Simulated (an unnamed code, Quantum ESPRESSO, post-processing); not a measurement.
# W2CS2 MXene, 1 layer against a metal electrode, part 4 of 6

Aim: potential against charge for W2CS2 MXene, 1 layer facing a metal electrode, and the capacitance that follows.

Quantum ESPRESSO 7.5; plane-wave DFT, PBE, GBRV ultrasoft pseudopotentials; geometry by the unnamed code with PAW datasets.

So far. Step 5 (Self-consistent run): The electrode's potential over the Fermi level goes from 3.532 to 5.100 eV, the far face's from 5.096 to 5.101 eV. Step 6 (SCF with pw.x: charge 0.0127 e): The electrode's potential over the Fermi level goes from 5.100 to 6.676 eV, the far face's from 5.101 to 5.102 eV.

### 7. SCF with pw.x: charge 0.0254 e

q4.in

```
&control
  prefix = 'q4'
  outdir = './out'
  pseudo_dir = './pseudo'
  calculation = 'scf'
  tprnfor = .true.
/
&system
  ibrav = 0
  nat = 5
  ntyp = 3
  ecutwfc = 40
  ecutrho = 200
  occupations = 'smearing'
  smearing = 'fd'
  degauss = 0.004
  assume_isolated = 'esm'
  esm_bc = 'bc3'
  tot_charge = 0.0254
/
&electrons
  conv_thr = 1e-08
  mixing_beta = 0.4
  electron_maxstep = 120
  mixing_mode = 'local-TF'
  startingpot = 'file'
/
ATOMIC_SPECIES
  S   32.0600  s_pbe_v1.4.uspp.F.UPF
  W   183.8400  w_pbe_v1.2.uspp.F.UPF
  C   12.0110  c_pbe_v1.2.uspp.F.UPF
CELL_PARAMETERS angstrom
  3.27140996754479 0.00000000000000 0.00000000000000
  -1.63570498377240 2.83312413808742 0.00000000000000
  0.00000000000000 0.00000000000000 21.95008489890000
ATOMIC_POSITIONS crystal
  S   0.333333333333 0.666666666667 -0.076652669778
  W   0.666666666667 0.333333333333 -0.002982244290
  C   0.000000000000 -0.000000000000 0.045557912899
  W   0.333333333333 0.666666666667 0.094098064409
  S   0.666666666667 0.333333333333 0.167768490478
K_POINTS automatic
  24 24 1 0 0 0
```

Started as:

```bash
$ cp -r out/q3.save out/q4.save
$ OMP_NUM_THREADS=1 mpirun -n 4 pw.x -nk 4 -in q4.in > q4.out
```

The program printed:

```text
[banner, memory and clock lines left out]
Program PWSCF v.7.5 starts
[...]
Message from routine setup:
[...]
number of electrons       =        43.97
     number of Kohn-Sham states=           26
     kinetic-energy cutoff     =      40.0000  Ry
     charge density cutoff     =     200.0000  Ry
[...]
number of k points=    61  Fermi-Dirac smearing, width (Ry)=  0.0040
[...]
Dense  grid:    65467 G-vectors     FFT dimensions: (  27,  27, 192)
[...]
The initial density is read from file :
[...]
negative rho (up, down):  1.341E-01 0.000E+00
     Starting wfcs are   38 randomized atomic wfcs
[...]
negative rho (up, down):  1.342E-01 0.000E+00
[...]
estimated scf accuracy    <       0.07089911 Ry
[...]
negative rho (up, down):  1.343E-01 0.000E+00
[...]
estimated scf accuracy    <       0.03397841 Ry
[...]
negative rho (up, down):  1.342E-01 0.000E+00
[...]
estimated scf accuracy    <       0.00431343 Ry
[...]
negative rho (up, down):  1.340E-01 0.000E+00
[...]
estimated scf accuracy    <       0.01095222 Ry
[...]
negative rho (up, down):  1.338E-01 0.000E+00
[...]
estimated scf accuracy    <       0.00072648 Ry
[...]
negative rho (up, down):  1.337E-01 0.000E+00
[...]
estimated scf accuracy    <       0.00647812 Ry
[...]
negative rho (up, down):  1.337E-01 0.000E+00
[...]
estimated scf accuracy    <       0.00818947 Ry
[...]
negative rho (up, down):  1.337E-01 0.000E+00
[...]
estimated scf accuracy    <       0.00451080 Ry
[...]
negative rho (up, down):  1.337E-01 0.000E+00
[...]
estimated scf accuracy    <       0.00364154 Ry
[...]
negative rho (up, down):  1.337E-01 0.000E+00
[...]
estimated scf accuracy    <       0.00279574 Ry
[...]
negative rho (up, down):  1.337E-01 0.000E+00
[...]
estimated scf accuracy    <       0.00047267 Ry
[...]
negative rho (up, down):  1.337E-01 0.000E+00
[...]
estimated scf accuracy    <       0.00002505 Ry
[...]
negative rho (up, down):  1.337E-01 0.000E+00
[...]
estimated scf accuracy    <       0.00022843 Ry
[...]
negative rho (up, down):  1.337E-01 0.000E+00
[...]
estimated scf accuracy    <       0.00083900 Ry
[...]
negative rho (up, down):  1.339E-01 0.000E+00
[...]
estimated scf accuracy    <       0.00125774 Ry
[...]
negative rho (up, down):  1.338E-01 0.000E+00
[...]
estimated scf accuracy    <       0.00023625 Ry
[...]
negative rho (up, down):  1.339E-01 0.000E+00
[...]
estimated scf accuracy    <       0.00030571 Ry
[...]
negative rho (up, down):  1.339E-01 0.000E+00
[...]
estimated scf accuracy    <       0.00023199 Ry
[...]
negative rho (up, down):  1.338E-01 0.000E+00
[...]
estimated scf accuracy    <       0.00033696 Ry
[...]
negative rho (up, down):  1.338E-01 0.000E+00
[...]
estimated scf accuracy    <       0.00259579 Ry
[...]
negative rho (up, down):  1.338E-01 0.000E+00
[...]
estimated scf accuracy    <       0.00266008 Ry
[...]
negative rho (up, down):  1.338E-01 0.000E+00
[...]
estimated scf accuracy    <       0.00021072 Ry
[...]
negative rho (up, down):  1.339E-01 0.000E+00
[...]
estimated scf accuracy    <       0.00015806 Ry
[...]
negative rho (up, down):  1.339E-01 0.000E+00
[...]
estimated scf accuracy    <       0.00001585 Ry
[...]
negative rho (up, down):  1.340E-01 0.000E+00
[...]
estimated scf accuracy    <       0.00000773 Ry
[...]
negative rho (up, down):  1.341E-01 0.000E+00
[...]
estimated scf accuracy    <       0.00000294 Ry
[...]
negative rho (up, down):  1.341E-01 0.000E+00
[...]
estimated scf accuracy    <       0.00000265 Ry
[...]
negative rho (up, down):  1.341E-01 0.000E+00
[...]
estimated scf accuracy    <       0.00000266 Ry
[...]
negative rho (up, down):  1.340E-01 0.000E+00
[...]
estimated scf accuracy    <       0.00000269 Ry
[...]
negative rho (up, down):  1.341E-01 0.000E+00
[...]
estimated scf accuracy    <       0.00000078 Ry
[...]
negative rho (up, down):  1.341E-01 0.000E+00
[...]
estimated scf accuracy    <       0.00000821 Ry
[...]
negative rho (up, down):  1.341E-01 0.000E+00
[...]
estimated scf accuracy    <       0.00000209 Ry
[...]
negative rho (up, down):  1.342E-01 0.000E+00
[...]
estimated scf accuracy    <       0.00000106 Ry
[...]
negative rho (up, down):  1.342E-01 0.000E+00
[...]
estimated scf accuracy    <       0.00000020 Ry
[...]
negative rho (up, down):  1.342E-01 0.000E+00
[...]
estimated scf accuracy    <       0.00000010 Ry
[...]
negative rho (up, down):  1.342E-01 0.000E+00
[...]
estimated scf accuracy    <       0.00000008 Ry
[...]
negative rho (up, down):  1.342E-01 0.000E+00
[...]
estimated scf accuracy    <       0.00000006 Ry
[...]
negative rho (up, down):  1.342E-01 0.000E+00
[...]
estimated scf accuracy    <       0.00000002 Ry
[...]
negative rho (up, down):  1.342E-01 0.000E+00
[...]
estimated scf accuracy    <       0.00000005 Ry
[...]
negative rho (up, down):  1.342E-01 0.000E+00
[...]
the Fermi energy is    -8.2577 ev
!    total energy              =    -378.05359818 Ry
     estimated scf accuracy    <          7.2E-09 Ry
     smearing contrib. (-TS)   =      -0.00121640 Ry
     internal energy E=F+TS    =    -378.05238178 Ry
[...]
one-electron contribution =  -25018.87083683 Ry
     hartree contribution      =   12492.74312756 Ry
     xc contribution           =    -103.01859457 Ry
     ewald contribution        =   12251.09392206 Ry
     convergence has been achieved in  40 iterations
     negative rho (up, down):  1.342E-01 0.000E+00
[...]
Total force =     0.001362     Total SCF correction =     0.000585
[...]
```

Numbers from this step:

```
Fermi energy                                                   : -8.258 eV
vacuum line at the lower end of the cell, over the Fermi level : 5.111 eV
slope of the potential above                                   : 0.4954 eV/Å
vacuum line at the upper end of the cell, over the Fermi level : 8.258 eV
```

The electrode's potential over the Fermi level goes from 6.676 to 8.258 eV, the far face's from 5.102 to 5.111 eV.

### 8. SCF with pw.x: charge 0.0508 e

q5.in is the input of step 7 with these lines changed:

```diff
@@ -1,3 +1,3 @@
 &control
-  prefix = 'q4'
+  prefix = 'q5'
   outdir = './out'
@@ -18,3 +18,3 @@
   esm_bc = 'bc3'
-  tot_charge = 0.0254
+  tot_charge = 0.0508
 /
```

Started as:

```bash
$ cp -r out/q4.save out/q5.save
$ OMP_NUM_THREADS=1 mpirun -n 4 pw.x -nk 4 -in q5.in > q5.out
```

The program printed:

```text
[banner, memory and clock lines left out]
Program PWSCF v.7.5 starts
[...]
Message from routine setup:
[...]
number of electrons       =        43.95
     number of Kohn-Sham states=           26
     kinetic-energy cutoff     =      40.0000  Ry
     charge density cutoff     =     200.0000  Ry
[...]
number of k points=    61  Fermi-Dirac smearing, width (Ry)=  0.0040
[...]
Dense  grid:    65467 G-vectors     FFT dimensions: (  27,  27, 192)
[...]
The initial density is read from file :
[...]
negative rho (up, down):  1.341E-01 0.000E+00
     Starting wfcs are   38 randomized atomic wfcs
[...]
negative rho (up, down):  1.343E-01 0.000E+00
[...]
estimated scf accuracy    <       0.28310653 Ry
[...]
negative rho (up, down):  1.347E-01 0.000E+00
[...]
estimated scf accuracy    <       0.13721970 Ry
[...]
negative rho (up, down):  1.348E-01 0.000E+00
[...]
estimated scf accuracy    <       0.01836739 Ry
[...]
negative rho (up, down):  1.344E-01 0.000E+00
[...]
estimated scf accuracy    <       0.06375993 Ry
[...]
negative rho (up, down):  1.339E-01 0.000E+00
[...]
estimated scf accuracy    <       0.02364920 Ry
[...]
negative rho (up, down):  1.336E-01 0.000E+00
[...]
estimated scf accuracy    <       0.00173334 Ry
[...]
negative rho (up, down):  1.336E-01 0.000E+00
[...]
estimated scf accuracy    <       0.02584145 Ry
[...]
negative rho (up, down):  1.335E-01 0.000E+00
[...]
estimated scf accuracy    <       0.02921925 Ry
[...]
negative rho (up, down):  1.335E-01 0.000E+00
[...]
estimated scf accuracy    <       0.01857345 Ry
[...]
negative rho (up, down):  1.335E-01 0.000E+00
[...]
estimated scf accuracy    <       0.01868123 Ry
[...]
negative rho (up, down):  1.333E-01 0.000E+00
[...]
estimated scf accuracy    <       0.01297598 Ry
[...]
negative rho (up, down):  1.334E-01 0.000E+00
[...]
estimated scf accuracy    <       0.00069760 Ry
[...]
negative rho (up, down):  1.335E-01 0.000E+00
[...]
estimated scf accuracy    <       0.00034754 Ry
[...]
negative rho (up, down):  1.335E-01 0.000E+00
[...]
estimated scf accuracy    <       0.00186808 Ry
[...]
negative rho (up, down):  1.335E-01 0.000E+00
[...]
estimated scf accuracy    <       0.00069937 Ry
[...]
negative rho (up, down):  1.339E-01 0.000E+00
[...]
estimated scf accuracy    <       0.00047866 Ry
[...]
negative rho (up, down):  1.341E-01 0.000E+00
[...]
estimated scf accuracy    <       0.00269946 Ry
[...]
negative rho (up, down):  1.341E-01 0.000E+00
[...]
estimated scf accuracy    <       0.00182369 Ry
[...]
negative rho (up, down):  1.341E-01 0.000E+00
[...]
estimated scf accuracy    <       0.01536384 Ry
[...]
negative rho (up, down):  1.339E-01 0.000E+00
[...]
estimated scf accuracy    <       0.01784002 Ry
[...]
negative rho (up, down):  1.336E-01 0.000E+00
[...]
estimated scf accuracy    <       0.00201208 Ry
[...]
negative rho (up, down):  1.336E-01 0.000E+00
[...]
estimated scf accuracy    <       0.00213486 Ry
[...]
negative rho (up, down):  1.337E-01 0.000E+00
[...]
estimated scf accuracy    <       0.00016096 Ry
[...]
negative rho (up, down):  1.336E-01 0.000E+00
[...]
estimated scf accuracy    <       0.00056596 Ry
[...]
negative rho (up, down):  1.337E-01 0.000E+00
[...]
estimated scf accuracy    <       0.00027532 Ry
[...]
negative rho (up, down):  1.338E-01 0.000E+00
[...]
estimated scf accuracy    <       0.00002788 Ry
[...]
negative rho (up, down):  1.339E-01 0.000E+00
[...]
estimated scf accuracy    <       0.00001481 Ry
[...]
negative rho (up, down):  1.338E-01 0.000E+00
[...]
estimated scf accuracy    <       0.00000479 Ry
[...]
negative rho (up, down):  1.339E-01 0.000E+00
[...]
estimated scf accuracy    <       0.00001511 Ry
[...]
negative rho (up, down):  1.341E-01 0.000E+00
[...]
estimated scf accuracy    <       0.00003453 Ry
[...]
negative rho (up, down):  1.341E-01 0.000E+00
[...]
estimated scf accuracy    <       0.00000175 Ry
[...]
negative rho (up, down):  1.341E-01 0.000E+00
[...]
estimated scf accuracy    <       0.00000294 Ry
[...]
negative rho (up, down):  1.341E-01 0.000E+00
[...]
estimated scf accuracy    <       0.00000331 Ry
[...]
negative rho (up, down):  1.341E-01 0.000E+00
[...]
estimated scf accuracy    <       0.00000199 Ry
[...]
negative rho (up, down):  1.341E-01 0.000E+00
[...]
estimated scf accuracy    <       0.00000204 Ry
[...]
negative rho (up, down):  1.341E-01 0.000E+00
[...]
estimated scf accuracy    <       0.00000117 Ry
[...]
negative rho (up, down):  1.342E-01 0.000E+00
[...]
estimated scf accuracy    <       0.00000574 Ry
[...]
negative rho (up, down):  1.342E-01 0.000E+00
[...]
estimated scf accuracy    <       0.00000291 Ry
[...]
negative rho (up, down):  1.342E-01 0.000E+00
[...]
estimated scf accuracy    <       0.00000009 Ry
[...]
negative rho (up, down):  1.342E-01 0.000E+00
[...]
estimated scf accuracy    <       0.00000008 Ry
[...]
negative rho (up, down):  1.342E-01 0.000E+00
[...]
estimated scf accuracy    <       0.00000004 Ry
[...]
negative rho (up, down):  1.342E-01 0.000E+00
[...]
the Fermi energy is   -11.4379 ev
!    total energy              =    -378.03521609 Ry
     estimated scf accuracy    <          6.7E-09 Ry
     smearing contrib. (-TS)   =      -0.00121930 Ry
     internal energy E=F+TS    =    -378.03399679 Ry
[...]
one-electron contribution =  -25008.63540025 Ry
     hartree contribution      =   12482.50949174 Ry
     xc contribution           =    -103.00201034 Ry
     ewald contribution        =   12251.09392206 Ry
     convergence has been achieved in  42 iterations
     negative rho (up, down):  1.342E-01 0.000E+00
[...]
Total force =     0.003446     Total SCF correction =     0.000325
[...]
```

Numbers from this step:

| Item | Value |
| --- | --- |
| Fermi energy | -11.44 eV |
| vacuum line at the lower end of the cell, over the Fermi level | 5.112 eV |
| slope of the potential above | 0.9909 eV/Å |
| vacuum line at the upper end of the cell, over the Fermi level | 11.44 eV |

The electrode's potential over the Fermi level goes from 8.258 to 11.438 eV, the far face's from 5.111 to 5.112 eV.

Gauss's law asks for a slope of 180.95 q/A = 0.992 eV/Å in the gap; the run gives 0.991.

Each curve counts from the Fermi level of its own run.

The potential energy (potential at -0.0254 e) oscillates, so the rows of the table below give means over windows of 2 Å about each position, cut where the curve ends. Its maxima inside the range that stand out by 2 % of the span (Å: eV): -1.0: -6.07, 0.5: -11.4, 1.5: -11.3, 3.0: -5.99, 5.5: 4.50. Its minima: -1.6: -12.9, 0.0: -12.8, 1.0: -12.4, 2.1: -12.8, 3.7: -13.1.

The runs together. Table of potential energy by z; means over each step:

| z (Å) | potential at -0.0254 e (eV) | potential at -0.0127 e (eV) | potential at 0 e (eV) | potential at 0.0127 e (eV) | potential at 0.0254 e (eV) | potential at 0.0508 e (eV) |
| --- | --- | --- | --- | --- | --- | --- |
| -10 | 5.09 | 5.10 | 5.10 | 5.10 | 5.11 | 5.11 |
| -8 | 5.09 | 5.10 | 5.10 | 5.10 | 5.11 | 5.11 |
| -6 | 5.09 | 5.10 | 5.10 | 5.10 | 5.11 | 5.11 |
| -4 | 4.97 | 4.98 | 4.98 | 4.98 | 4.99 | 4.99 |
| -2 | -5.12 | -5.11 | -5.10 | -5.10 | -5.09 | -5.09 |
| 0 | -10.8 | -10.8 | -10.8 | -10.8 | -10.8 | -10.8 |
| 2 | -10.9 | -10.9 | -10.8 | -10.8 | -10.8 | -10.8 |
| 4 | -5.19 | -5.15 | -5.10 | -5.06 | -5.01 | -4.92 |
| 6 | 4.30 | 4.64 | 4.98 | 5.33 | 5.69 | 6.41 |
| 8 | 3.44 | 4.27 | 5.10 | 5.94 | 6.78 | 8.49 |
| 10 | 2.49 | 3.79 | 5.10 | 6.42 | 7.74 | 10.4 |

### 9. Potential against charge, and the capacitance

This step gave:

| Item | Value |
| --- | --- |
| mean capacitance (straight-line fit) | 1.391 μF/cm² |
| effective gap ε₀/C | 6.364 Å |

The electrode's potential less the Fermi level by charge of the slab:

| charge of the slab (1e13 e/cm²) | electrode's potential less the Fermi level (eV) |
| --- | --- |
| -2.74 | 1.97 |
| -1.37 | 3.53 |
| 0.00 | 5.10 |
| 1.37 | 6.68 |
| 2.74 | 8.26 |
| 5.48 | 11.4 |

The differential capacitance by charge of the slab:

| charge of the slab (1e13 e/cm²) | differential capacitance (μF/cm²) |
| --- | --- |
| -2.06 | 1.41 |
| -0.69 | 1.40 |
| 0.69 | 1.39 |
| 2.06 | 1.39 |
| 4.11 | 1.38 |

(Continued in part 5 of 6.)

[Logs are printed without paths, hosts, clocks, repeated set-up lines and the standing remarks that a program may print on its own settings, such as how far it seeks lower states.]

[Hosts, paths, dates, database ids (printed as entryN), source tags and the programs' standing remarks are cut or masked in the printed files.]

[Maps of the electrostatic potential energy from the unnamed code leave out the sawtooth potential of an applied field or a dipole correction, so their vacuum need not be flat; planar profiles and work functions include it.]
